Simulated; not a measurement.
Entries from a set of simulations; values are calculated unless marked as measured.

### KFe4As3: relaxing a made-up structure

The structure is trigonal, space group R-3m (No. 166). Conventional cell: a = 3.847 Å, b = 3.847 Å, c = 34.506 Å, α = 90.00°, β = 90.00°, γ = 120.00°. Nearest to As lie 8 Fe at 2.35 to 2.39 Å. Nearest to As lie 4 Fe at 2.40 to 2.41 Å and 3 K at 3.31 Å. Nearest to Fe lie 4 As at 2.39 to 2.40 Å and 3 Fe at 2.66 Å. Fe has 4 As at 2.35 to 2.41 Å and 3 Fe at 2.66 Å nearest. K has 6 As at 3.31 Å nearest. Farther neighbours are not listed.

```xyz
8
Lattice="1.9233 1.1104 11.5019 -1.9233 1.1104 11.5019 0.0000 -2.2208 11.5019" Properties=species:S:1:pos:R:3 pbc="T T T"
As    0.0000    0.0000    0.0000
As    0.0000    0.0000   26.2952
As    0.0000    0.0000    8.2105
Fe    0.0000    0.0000   23.8936
Fe    0.0000    0.0000   10.6121
Fe    0.0000    0.0000   32.1513
Fe    0.0000    0.0000    2.3544
K     0.0000    0.0000   17.2529
```

| Item | Value |
| --- | --- |
| method | DFT, PBE, plane-wave PAW, files of the set soft_1, scalar-relativistic, ferromagnetic start, cell and ions relaxed at zero pressure; PAW set soft_1 (and 1 further level or step) |
| program | unnamed code |
| settings of one run | cutoff 420 eV, 8×8×8 k-mesh, Fermi-Dirac occupations, smearing width 0.05 eV, collinear spin, PAW set soft 1, starting moments 0 0 0 3 3 3 3 0 μB |
| cost | 2 runs, 9.1 min in all on 4 threads of Arm Neoverse V1, shared host (the runs of this entry) |
| notes | The run is spin-polarised, with a total moment of 8.15 μB a cell (absolute 8.83). Bands cross the Fermi level, so it is a metal or semimetal at this level. |
| space group, relaxed | R-3m |
| conventional cell | a = 3.847, b = 3.847, c = 34.506 Å; α = 90.0°, β = 90.0°, γ = 120.0° |
| volume per atom | 18.42 Å³ (guess 19.37) |
| total moment | 8.15 μB in the cell of 8 atoms |

KFe4As3 relaxes to R-3m with a = 3.847, b = 3.847 and c = 34.506 Å. The guessed volume was 5 % too large.

[Logs are printed without paths, hosts, clocks, repeated set-up lines and the standing remarks that a program may print on its own settings, such as how far it seeks lower states.]

[Hosts, paths, dates, database ids (printed as entryN), source tags and the programs' standing remarks are cut or masked in the printed files.]
